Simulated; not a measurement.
# Cd2SbPSe6: complex band structure

Aim: relax a made-up compound, Cd2SbPSe6, and see how good a tunnel barrier it would be. It is built by putting Sb for part of the P in the CdPSe3 structure of space group R-3, with the volume rescaled by atomic radii. The parent structure comes from the Materials Project.

Program: an electronic-structure code. Level of theory: PBE DFT, plane waves, PAW files, in the first sound run; inputs show where later runs differ. Results are calculated unless marked as measured.

The structure was built from a prototype and need not be the compound's stable phase.

### Step 1. The structure

It takes space group R3 (No. 146, trigonal). Conventional cell: a = 6.665 Å, b = 6.665 Å, c = 21.374 Å, α = 90.00°, β = 90.00°, γ = 120.00°. Nearest to Cd lie 6 Se at 2.89 to 2.91 Å. Nearest to P lie 3 Se at 2.23 Å and 1 Sb at 2.30 Å. Nearest to Sb lie 3 Se at 2.23 Å and 1 P at 2.30 Å. Nearest to Se lie 1 P at 2.23 Å and 2 Cd at 2.89 to 2.91 Å. Nearest to Se lie 1 Sb at 2.23 Å and 2 Cd at 2.89 to 2.91 Å. It derives from CdPSe3. Sb for part of the P in the CdPSe3 structure of space group R-3. Farther neighbours and most contacts between anions are not listed.

### Step 2. Relaxing the new crystal

The substituted atoms don't fit the parent's cell, so cell and atoms relax together. A small smearing keeps the run stable in case the gap closes on the way.

Input file input.yaml:

```yaml
crystal:
  lattice:
    - [3.3323289471, 1.9239210146, 7.1246413331]
    - [-3.3323289471, 1.9239210146, 7.1246413331]
    - [0.0, -3.8478420293, 7.1246413331]
  atoms:
    - { symbol: Cd, position: [0.16890866, 0.16890866, 0.16890866] }
    - { symbol: Cd, position: [0.83109134, 0.83109134, 0.83109134] }
    - { symbol: P, position: [0.44625017, 0.44625017, 0.44625017] }
    - { symbol: Sb, position: [0.55374983, 0.55374983, 0.55374983] }
    - { symbol: Se, position: [0.09940629, 0.40982453, 0.73792374] }
    - { symbol: Se, position: [0.40982453, 0.73792374, 0.09940629] }
    - { symbol: Se, position: [0.73792374, 0.09940629, 0.40982453] }
    - { symbol: Se, position: [0.90059371, 0.59017547, 0.26207626] }
    - { symbol: Se, position: [0.59017547, 0.26207626, 0.90059371] }
    - { symbol: Se, position: [0.26207626, 0.90059371, 0.59017547] }
kpoints:
  mp_grid: { grid: [4, 4, 4] }
scf:
  occupations: { method: gaussian, width: 0.03 }
hamiltonian:
  xc: pbe
output:
  forces: true
  stress: true
relax:
  f_tol: 0.02
  max_steps: 60
  cell: {}
```

Run with:

```sh
$ dft run input.yaml --threads 2 --pin off --max-ram 4096MiB --backend cpu --events-out ev --progress --plain --runs-dir out
```

Numbers of over 12 decimals in the logs are rounded to 6 here.

The log of the run:

```text
Engine: dft, x86_64-unknown-linux-gnu
Pseudopotentials: kind: paw
Pseudopotential: Cd, paw, valence charge 20, recommended cutoff 420 eV (normal), Cd.paw
Pseudopotential: P, paw, valence charge 5, recommended cutoff 420 eV (normal), P.paw
Pseudopotential: Sb, paw, valence charge 15, recommended cutoff 420 eV (normal), Sb.paw
Pseudopotential: Se, paw, valence charge 16, recommended cutoff 420 eV (normal), Se.paw
Functional definition: PBE
  parameter kappa = 0.804
  parameter beta = 0.066725
  exchange = pbe_x(kappa = kappa, mu = beta*pi^2/3)
  correlation = pbe_c(beta = beta)
Crystal: 10 atoms, lattice volume = 274.062 Å³
Basis set: ecut = 420 eV, 5375 PW (Γ), exchange–correlation on 120×120×120 points (8 copies of the dense FFT grid, shifted against one another)
Bands: 94, of which v1, the nominal top of the filled ones, is band 78 counted from 1 (77 counted from 0)
Symmetry: 3 space group operations
Space group: R3 (ITA 146), of the structure as read, at distance tolerance 6.5e-5 Å
k-points: 14 of 64 (time reversal used)
Non-local potential: Cd, projectors of the file, l = 0: 3, l = 1: 2, l = 2: 2, l = 3: 1
Non-local potential: P, projectors of the file, l = 0: 2, l = 1: 2, l = 2: 2
Non-local potential: Sb, projectors of the file, l = 0: 2, l = 1: 2, l = 2: 2, l = 3: 2
Non-local potential: Se, projectors of the file, l = 0: 2, l = 1: 2, l = 2: 3, l = 3: 1
PAW form: soft (Blöchl's): semilocal exchange-correlation on the pseudo side does not see the compensation charge
PAW one-centre angular grid: Cd, 590 points (default); XC on 64 Gauss nodes
PAW one-centre angular grid: P, 110 points (default); XC on 64 Gauss nodes
PAW one-centre angular grid: Sb, 590 points (default); XC on 64 Gauss nodes
PAW one-centre angular grid: Se, 590 points (default); XC on 64 Gauss nodes
Initial density: superposition of atomic densities (neutral atoms: chi_scale 0, normalization atom), corrected by the library's trained network
Initial wavefunctions: pseudopotential atomic-orbital guess
Functional: x = pbe(κ = 0.804, μ = 0.219515), c = pbe(β = 0.066725)
SCF iter   1: F=—  HF=-56563.797940 eV  |F-HF|=—  |Δ(HF+E_count)|=         —  Δρ=1.31e-3  dr2=1.16e-2  ethr=1.77e-3  ⟨swp⟩=7.1  Hψ=5283  notcnv=0  defer=40
preconditioner: auto → Resta (q_TF=auto, 2.484 Å⁻¹)  ε∞=3.9  [insulator: Δε(μ)=1.298 eV  Ē_g=10.961 eV  σ=0.030 eV  W_gap=1.00  n_scr=70 (ndim 8)  ℏωp=18.8 eV  f_vac=0.155  D(μ)=0.00/eV (n_scr^D=0)  ε∞_Penn≈3.9]
SCF iter   2: F=—  HF=-56563.794735 eV  |F-HF|=—  |Δ(HF+E_count)|=   3.20e-3  Δρ=6.22e-4  dr2=1.57e-3  ethr=7.43e-6  ⟨swp⟩=3.0  Hψ=2280  notcnv=0  defer=122
SCF iter   3: F=—  HF=-56563.795039 eV  |F-HF|=—  |Δ(HF+E_count)|=   3.04e-4  Δρ=2.98e-4  dr2=3.00e-4  ethr=1.00e-6  ⟨swp⟩=2.0  Hψ=1467  notcnv=0  defer=122
SCF iter   4: F=—  HF=-56563.795204 eV  |F-HF|=—  |Δ(HF+E_count)|=   1.65e-4  Δρ=8.36e-5  dr2=2.22e-5  ethr=1.92e-7  ⟨swp⟩=2.0  Hψ=1671  notcnv=0  defer=122
SCF iter   5: F=—  HF=-56563.795200 eV  |F-HF|=—  |Δ(HF+E_count)|=   3.65e-6  Δρ=2.27e-5  dr2=2.32e-6  ethr=1.42e-8  ⟨swp⟩=3.2  Hψ=2528  notcnv=0  defer=122
SCF iter   6: F=—  HF=-56563.795202 eV  |F-HF|=—  |Δ(HF+E_count)|=   1.67e-6  Δρ=9.79e-6  dr2=3.96e-7  ethr=1.49e-9  ⟨swp⟩=2.1  Hψ=2171  notcnv=0  defer=122
SCF iter   7: F=-56563.795202 eV  HF=-56563.795202 eV  |F-HF|=4.86e-8  |Δ(HF+E_count)|=   3.94e-7  Δρ=3.27e-6  dr2=4.36e-8  ethr=6.41e-11  ⟨swp⟩=5.0  Hψ=4769  notcnv=0
SCF 1 converged in 7 iterations: F = -56563.795202 eV  dr2 = 4.36e-8
  greatest PAW one-centre occupation: 1.000 electrons in one spin orbital (limit 2), on the Cd atom at site 1 (counted from 0), in its partial waves of l = 0
relax step   1: F+E_penalty+E_count = -56563.79520230 eV  Δ(F+E_penalty+E_count) = +0.000e0 eV  max|allowed force component| = 5.410e0 eV/Å  Δτ_max = 0.0000 Å  P = +8.922 GPa  Ω = 274.062 Å³  (7 SCF iters, dr2 threshold 1.00e-7 eV, accepted)
Crystal: 10 atoms, lattice volume = 284.014 Å³
Basis set: ecut = 420 eV, 5581 PW (Γ), exchange–correlation on 120×120×120 points (8 copies of the dense FFT grid, shifted against one another)
Initial density: handed on by an earlier stage of this run
Initial wavefunctions: those handed on with the density
iter 1 solved again at ethr=5.80e-5 eV; its pass at ethr=3.10e-3 eV (dr2=9.05e-2 eV) is discarded
SCF iter   1: F=—  HF=-56565.978946 eV  |F-HF|=—  |Δ(HF+E_count)|=         —  Δρ=7.28e-3  dr2=8.86e-2  ethr=5.80e-5  ⟨swp⟩=2.6  Hψ=6425  notcnv=0
preconditioner: auto → Resta (q_TF=auto, 2.469 Å⁻¹)  ε∞=4.0  [insulator: Δε(μ)=0.981 eV  Ē_g=10.557 eV  σ=0.030 eV  W_gap=1.00  n_scr=70 (ndim 8)  ℏωp=18.4 eV  f_vac=0.148  D(μ)=0.00/eV (n_scr^D=0)  ε∞_Penn≈4.0]
SCF iter   2: F=—  HF=-56565.973294 eV  |F-HF|=—  |Δ(HF+E_count)|=   5.65e-3  Δρ=3.79e-3  dr2=2.46e-2  ethr=5.68e-5  ⟨swp⟩=2.4  Hψ=2317  notcnv=0
SCF iter   3: F=—  HF=-56565.976461 eV  |F-HF|=—  |Δ(HF+E_count)|=   3.17e-3  Δρ=7.27e-4  dr2=1.70e-3  ethr=1.57e-5  ⟨swp⟩=2.1  Hψ=2311  notcnv=0
SCF iter   4: F=—  HF=-56565.976346 eV  |F-HF|=—  |Δ(HF+E_count)|=   1.15e-4  Δρ=2.61e-4  dr2=2.07e-4  ethr=1.09e-6  ⟨swp⟩=2.0  Hψ=2310  notcnv=0
SCF iter   5: F=—  HF=-56565.976392 eV  |F-HF|=—  |Δ(HF+E_count)|=   4.59e-5  Δρ=8.37e-5  dr2=2.83e-5  ethr=1.33e-7  ⟨swp⟩=2.0  Hψ=2296  notcnv=0
SCF iter   6: F=—  HF=-56565.976413 eV  |F-HF|=—  |Δ(HF+E_count)|=   2.09e-5  Δρ=3.27e-5  dr2=4.65e-6  ethr=1.81e-8  ⟨swp⟩=2.0  Hψ=2296  notcnv=0
SCF iter   7: F=-56565.976417 eV  HF=-56565.976417 eV  |F-HF|=5.37e-7  |Δ(HF+E_count)|=   4.24e-6  Δρ=1.05e-5  dr2=6.55e-7  ethr=6.41e-10  ⟨swp⟩=5.0  Hψ=4883  notcnv=0
SCF 2 converged in 7 iterations: F = -56565.976417 eV  dr2 = 6.55e-7
  greatest PAW one-centre occupation: 1.000 electrons in one spin orbital (limit 2), on the Cd atom at site 0 (counted from 0), in its partial waves of l = 0
relax step   2: F+E_penalty+E_count = -56565.97641738 eV  Δ(F+E_penalty+E_count) = -2.181e0 eV  max|allowed force component| = 8.417e-1 eV/Å  Δτ_max = 0.1949 Å  P = +1.162 GPa  Ω = 284.014 Å³  energy of the carried Pulay correction = -1.702e-3 eV  (7 SCF iters, dr2 threshold 1.00e-6 eV, accepted)
Crystal: 10 atoms, lattice volume = 291.380 Å³
Basis set: ecut = 420 eV, 5689 PW (Γ), exchange–correlation on 120×120×120 points (8 copies of the dense FFT grid, shifted against one another)
iter 1 solved again at ethr=1.04e-4 eV; its pass at ethr=3.10e-3 eV (dr2=1.63e-1 eV) is discarded
SCF iter   1: F=—  HF=-56566.140046 eV  |F-HF|=—  |Δ(HF+E_count)|=         —  Δρ=6.79e-3  dr2=1.63e-1  ethr=1.04e-4  ⟨swp⟩=3.4  Hψ=6159  notcnv=0
preconditioner: auto → Resta (q_TF=auto, 2.458 Å⁻¹)  ε∞=4.0  [insulator: Δε(μ)=0.887 eV  Ē_g=10.517 eV  σ=0.030 eV  W_gap=1.00  n_scr=70 (ndim 8)  ℏωp=18.2 eV  f_vac=0.173  D(μ)=0.00/eV (n_scr^D=0)  ε∞_Penn≈4.0]
SCF iter   2: F=—  HF=-56566.097673 eV  |F-HF|=—  |Δ(HF+E_count)|=   4.24e-2  Δρ=3.11e-3  dr2=2.78e-2  ethr=1.04e-4  ⟨swp⟩=3.2  Hψ=1947  notcnv=0
SCF iter   3: F=—  HF=-56566.090777 eV  |F-HF|=—  |Δ(HF+E_count)|=   6.90e-3  Δρ=7.77e-4  dr2=2.52e-3  ethr=1.78e-5  ⟨swp⟩=2.7  Hψ=2471  notcnv=0
SCF iter   4: F=—  HF=-56566.090746 eV  |F-HF|=—  |Δ(HF+E_count)|=   3.11e-5  Δρ=3.01e-4  dr2=4.45e-4  ethr=1.61e-6  ⟨swp⟩=2.0  Hψ=2449  notcnv=0
SCF iter   5: F=—  HF=-56566.090660 eV  |F-HF|=—  |Δ(HF+E_count)|=   8.57e-5  Δρ=1.11e-4  dr2=5.94e-5  ethr=2.85e-7  ⟨swp⟩=2.0  Hψ=2296  notcnv=0
SCF iter   6: F=—  HF=-56566.090698 eV  |F-HF|=—  |Δ(HF+E_count)|=   3.74e-5  Δρ=4.45e-5  dr2=7.82e-6  ethr=3.81e-8  ⟨swp⟩=2.0  Hψ=1721  notcnv=0
SCF iter   7: F=-56566.090705 eV  HF=-56566.090705 eV  |F-HF|=4.58e-7  |Δ(HF+E_count)|=   6.84e-6  Δρ=1.73e-5  dr2=9.52e-7  ethr=6.41e-10  ⟨swp⟩=3.6  Hψ=5953  notcnv=0
SCF 3 converged in 7 iterations: F = -56566.090705 eV  dr2 = 9.52e-7
relax step   3: F+E_penalty+E_count = -56566.09070498 eV  Δ(F+E_penalty+E_count) = -1.143e-1 eV  max|allowed force component| = 3.339e-1 eV/Å  Δτ_max = 0.1165 Å  P = +0.676 GPa  Ω = 291.380 Å³  energy of the carried Pulay correction = -2.923e-3 eV  (7 SCF iters, dr2 threshold 1.00e-6 eV, accepted)
[...]
relax step   4: F+E_penalty+E_count = -56566.12164568 eV  Δ(F+E_penalty+E_count) = -3.094e-2 eV  max|allowed force component| = 1.113e-1 eV/Å  Δτ_max = 0.0286 Å  P = +0.197 GPa  Ω = 291.907 Å³  energy of the carried Pulay correction = -3.009e-3 eV  (6 SCF iters, dr2 threshold 1.00e-6 eV, accepted)
[...]
relax step   5: F+E_penalty+E_count = -56566.11294033 eV  Δ(F+E_penalty+E_count) = +8.705e-3 eV  max|allowed force component| = 4.652e-1 eV/Å  Δτ_max = 0.0494 Å  P = +0.308 GPa  Ω = 296.709 Å³  energy of the carried Pulay correction = -3.787e-3 eV  (7 SCF iters, dr2 threshold 7.74e-7 eV, rejected (line search))
[...]
relax step   6: F+E_penalty+E_count = -56566.12647622 eV  Δ(F+E_penalty+E_count) = -4.831e-3 eV  max|allowed force component| = 3.557e-2 eV/Å  Δτ_max = 0.0174 Å  P = +0.028 GPa  Ω = 294.814 Å³  energy of the carried Pulay correction = -3.481e-3 eV  (11 SCF iters, accepted)
[...]
relax step   7: F+E_penalty+E_count = -56566.12980187 eV  Δ(F+E_penalty+E_count) = -3.326e-3 eV  max|allowed force component| = 1.743e-2 eV/Å  Δτ_max = 0.0393 Å  P = -0.009 GPa  Ω = 301.300 Å³  energy of the carried Pulay correction = -4.518e-3 eV  (8 SCF iters, dr2 threshold 7.91e-8 eV, accepted)
[...]
relax step   8: F+E_penalty+E_count = -56566.12985954 eV  Δ(F+E_penalty+E_count) = -5.767e-5 eV  max|allowed force component| = 6.414e-3 eV/Å  Δτ_max = 0.0153 Å  P = +0.008 GPa  Ω = 303.682 Å³  energy of the carried Pulay correction = -4.893e-3 eV  (10 SCF iters, accepted)
Initial wavefunctions: pseudopotential atomic-orbital guess (no wavefunctions were taken with the density)
iter 1 solved again at ethr=2.49e-7 eV; its pass at ethr=3.10e-3 eV (dr2=3.88e-4 eV) is discarded
SCF iter   1: F=—  HF=-56566.073180 eV  |F-HF|=—  |Δ(HF+E_count)|=         —  Δρ=9.04e-4  dr2=6.60e-5  ethr=2.49e-7  ⟨swp⟩=4.1  Hψ=8834  notcnv=0
preconditioner: auto → Resta (q_TF=auto, 2.442 Å⁻¹)  ε∞=3.9  [insulator: Δε(μ)=0.892 eV  Ē_g=10.463 eV  σ=0.030 eV  W_gap=1.00  n_scr=76 (ndim 8)  ℏωp=17.8 eV  f_vac=0.198  D(μ)=0.00/eV (n_scr^D=0)  ε∞_Penn≈3.9]
SCF iter   2: F=—  HF=-56566.114386 eV  |F-HF|=—  |Δ(HF+E_count)|=   4.12e-2  Δρ=4.56e-4  dr2=1.64e-5  ethr=4.23e-8  ⟨swp⟩=3.0  Hψ=2223  notcnv=0
SCF iter   3: F=—  HF=-56566.133971 eV  |F-HF|=—  |Δ(HF+E_count)|=   1.96e-2  Δρ=5.19e-5  dr2=1.84e-6  ethr=1.05e-8  ⟨swp⟩=3.0  Hψ=2114  notcnv=0
SCF iter   4: F=—  HF=-56566.134202 eV  |F-HF|=—  |Δ(HF+E_count)|=   2.30e-4  Δρ=1.10e-5  dr2=2.45e-7  ethr=1.18e-9  ⟨swp⟩=2.9  Hψ=1823  notcnv=0
SCF iter   5: F=—  HF=-56566.134210 eV  |F-HF|=—  |Δ(HF+E_count)|=   8.88e-6  Δρ=2.97e-6  dr2=4.55e-8  ethr=1.57e-10  ⟨swp⟩=3.7  Hψ=2749  notcnv=0
SCF iter   6: F=—  HF=-56566.134211 eV  |F-HF|=—  |Δ(HF+E_count)|=   6.58e-8  Δρ=7.96e-7  dr2=5.88e-9  ethr=2.92e-11  ⟨swp⟩=2.0  Hψ=2380  notcnv=0
SCF iter   7: F=—  HF=-56566.134211 eV  |F-HF|=—  |Δ(HF+E_count)|=   3.02e-9  Δρ=3.13e-7  dr2=6.91e-10  ethr=3.77e-12  ⟨swp⟩=2.8  Hψ=2270  notcnv=0
SCF iter   8: F=—  HF=-56566.134211 eV  |F-HF|=—  |Δ(HF+E_count)|=   1.12e-9  Δρ=1.41e-7  dr2=1.20e-10  ethr=1.00e-12  ⟨swp⟩=2.0  Hψ=1848  notcnv=0
SCF iter   9: F=-56566.134211 eV  HF=-56566.134211 eV  |F-HF|=1.02e-10  |Δ(HF+E_count)|=  1.24e-10  Δρ=6.34e-8  dr2=2.84e-11  ethr=1.00e-12  ⟨swp⟩=5.0  Hψ=4446  notcnv=0
SCF 9 converged in 9 iterations: F = -56566.134211 eV  dr2 = 2.84e-11
relax step   9: F+E_penalty+E_count = -56566.13421055 eV  Δ(F+E_penalty+E_count) = -4.351e-3 eV  max|allowed force component| = 6.296e-3 eV/Å  Δτ_max = 0.0000 Å  P = +0.009 GPa  Ω = 303.682 Å³  stress off target by 3.35e-2 GPa  SCF on the basis re-selected at this cell (its energy is not comparable with the rows above)  (9 SCF iters)
basis re-selected at this cell: Δ(F+E_penalty+E_count) = -4.351e-3 eV, ΔP = +0.000 GPa vs the last step (what re-selecting the basis moved, of the pressure what is left beyond the Pulay correction that the steps carried, after the strain that the cell walked since its last selection, with what the two solves' SCF thresholds leave and, on support functions, any second-order correction that the steps lacked; it is no m [...]
SCF converged after 9 iterations
Free energy (F): -56566.134211 eV
Harris-Foulkes:  -56566.134211 eV  (|F-HF|=1.02e-10)
Internal energy: -56566.134211 eV  (E = F + TS)
E sigma→0 (E₀):  -56566.134211 eV
Fermi energy:    6.147404 eV
--- Per-component energies (eV) ---
  E_band       = -3793.513820
  E_kinetic    = 1992.585224
  E_local      = -28830.709006  (includes V_loc(G=0)·N_el)
  E_nonlocal   = -3106.782934
  E_hartree    = 13806.206480
  E_xc         = -1174.862860
  E_vxc        = -1183.983500  (∫ρ·V_xc dr)
  E_paw        = -24783.679438  (= ΣΔE_a)
  E_vpaw       = -277.033336  (= ΣTr[D̂ρ^β])
  E_aug_tail   = -0.003507  (compensation charges beyond the density's cutoff)
  E_ewald      = -14468.888169
  E_smearing   = -0.000000  (= −TS)
  E_closure    = -0.000000  (closes the sum)
  Σ components = -56566.134211   (vs F -56566.134211, Δ=0.00e0)
--- Forces (eV/Å), atoms counted from 1 ---
  atom   1  Cd     0.00000000     0.00000000    -0.00259530
  atom   2  Cd    -0.00000000    -0.00000000     0.00105603
  atom   3  P      0.00000000     0.00000000    -0.00400536
  atom   4  Sb     0.00000000    -0.00000000     0.00629573
  atom   5  Se    -0.00010963     0.00048076    -0.00116912
  atom   6  Se     0.00047117    -0.00014544    -0.00116912
  atom   7  Se    -0.00036154    -0.00033532    -0.00116912
  atom   8  Se    -0.00086907    -0.00181221     0.00091888
  atom   9  Se    -0.00113488     0.00165874     0.00091888
  atom  10  Se     0.00200395     0.00015347     0.00091888
  max |Σ_I F_I| component: 3.83e-7 eV/Å
--- Stress (GPa, compression-positive) ---
       -0.003904       0.000000      -0.000000
       -0.000000      -0.003904      -0.000000
       -0.000000      -0.000000       0.033520
  P = ⅓ Tr σ = 0.0086 GPa (0.086 kbar)
--- Relaxed structure (8 steps of the walk, 7 accepted, 1 SCFs on fresh bases) ---
  F+E_penalty+E_count = -56566.13421055 eV   max|allowed force component| = 6.296e-3 eV/Å   (the final SCF, on the basis selected at the relaxed cell)
  cell:  # Å, volume = 303.6819 Å³
    - [3.371591, 1.946589, 7.711849]
    - [-3.371591, 1.946589, 7.711849]
    - [1.6924236242974926e-18, -3.893178, 7.711849]
  atoms:
    - { symbol: Cd, position: [0.166474, 0.166474, 0.166474] }
    - { symbol: Cd, position: [0.829843, 0.829843, 0.829843] }
    - { symbol: P, position: [0.445669, 0.445669, 0.445669] }
    - { symbol: Sb, position: [0.556175, 0.556175, 0.556175] }
    - { symbol: Se, position: [0.104180, 0.416714, 0.740752] }
    - { symbol: Se, position: [0.416714, 0.740752, 0.104180] }
    - { symbol: Se, position: [0.740752, 0.104180, 0.416714] }
    - { symbol: Se, position: [0.939731, 0.584673, 0.215787] }
    - { symbol: Se, position: [0.584673, 0.215787, 0.939731] }
    - { symbol: Se, position: [0.215787, 0.939731, 0.584673] }
```

The job ended after 98 s (2 threads of Intel Xeon Platinum 8375C at 2.90GHz (Ice Lake), shared host; peak memory 0.92 GiB; 3.2 min of CPU time).

Relaxation path:

```csv
step,energy less that of the first step (eV),largest force component (eV/Å),pressure (GPa),volume (Å³)
1,0.0000,5.4103,8.92,274.06
2,-2.1812,0.8417,1.16,284.01
3,-2.2955,0.3339,0.68,291.38
4,-2.3264,0.1113,0.20,291.91
5,-2.3177,0.4652,0.31,296.71
6,-2.3313,0.0356,0.03,294.81
7,-2.3346,0.0174,-0.01,301.30
8,-2.3347,0.0064,0.01,303.68
9*,-2.3390,0.0063,0.01,303.68
```

Relaxation steps marked * repeat the geometry before them on a plane-wave basis chosen anew for their cell, so energy and pressure can jump there. Relaxation step 5 was tried and not accepted.

Forces are held to the 3 operations that the run works with; a distortion that breaks them can't arise in this run.

```csv
"conventional cell, symmetrised",before,after,change
a (Å),6.665,6.743,+1.2 %
b (Å),6.665,6.743,+1.2 %
c (Å),21.374,23.136,+8.2 %
volume (Å³/atom),27.41,30.37,+10.8 %
```

The atoms that moved most (Å, as changes of fractional coordinates times the final cell):

```csv
atom,dx,dy,dz,length
Se8,0.151,0.246,-0.098,0.304
Se9,0.138,-0.253,-0.098,0.304
Se10,-0.288,0.008,-0.098,0.304
Se5,-0.007,0.012,0.112,0.113
Se7,-0.007,-0.012,0.112,0.113
Se6,0.014,0.000,0.112,0.113
Cd1,0.000,0.000,-0.056,0.056
Sb4,0.000,0.000,0.056,0.056
```

This step gave:

```
free energy  : -56566.1342 eV
Fermi energy : 6.147 eV
pressure     : 0.008571 GPa
```

The largest force component on a free atom ends at 0.0063 eV/Å.

(Continued in part 2 of 3.)

[Logs are printed without paths, hosts, clocks, repeated set-up lines and the standing remarks that a program may print on its own settings, such as how far it seeks lower states.]

[Hosts, paths, dates, database ids (printed as entryN), source tags and the programs' standing remarks are cut or masked in the printed files.]
